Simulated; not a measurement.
# Does disorder add resistance in series? Ag(111) layers with 12.5 % Ir

Two lengths of the disordered region are known. What area resistance does the third give?

How it was computed: unnamed code, plane waves with PAW datasets at their recommended cutoffs (420 eV for most), Fermi-Dirac smearing; ballistic transmission by layer matching. The area resistance is RA = A (h/2e²)(1/T − 1/N), with T the zone-mean transmission per spin and N the lead's channels, both averaged over a few energies near the Fermi level; for magnets each spin is taken apart, with h/e², and the two conduct in parallel. Lateral cell 2x2, PBE, a fresh random draw for each length.

The runs, with one result withheld:

```tsv
length (Å)	channels N	RA (fΩ m²)
9.44	3.266	0.731
18.9	3.234	1.53
28.3	3.266	?
```

**Estimate by hand.**

Ohm's law makes RA linear in the length: the slope is (1.53 − 0.731)/(18.9 − 9.44) = 0.0846 fΩ m² per Å, or 85 µΩ cm. Then 1.53 + 0.0846 × 9.44. Predicted: 2.33 fΩ m².

**The withheld run.**

1.86 fΩ m², so the prediction is 25 % too high. The three lengths together give 60 µΩ cm. Single draws scatter; these runs don't part the causes of the miss, and leave the question open.

**Limits.** The scatterers repeat sideways with the small cell. The slope is a raw one; a model of isotropic scattering puts it 1.01 times the bulk value over these lengths. Atoms sit unrelaxed on the host's lattice, and the pair may not mix at random in practice. Spin-orbit coupling is left out, which matters for Ir.

Measured cost of this study's runs, whether or not they are used above (SCF and transmission, PBE, k-mesh 4×4×1, cutoff 420 eV), all on 4 threads of Arm Neoverse N1, shared host:

| formula | atoms | wall time |
| --- | --- | --- |
| Ag19Ir | 40 | 7.2 min |
| Ag13Ir | 56 | 14 min |
| Ag11Ir | 72 | 38 min |

[Logs are printed without paths, hosts, clocks, repeated set-up lines and the standing remarks that a program may print on its own settings, such as how far it seeks lower states.]
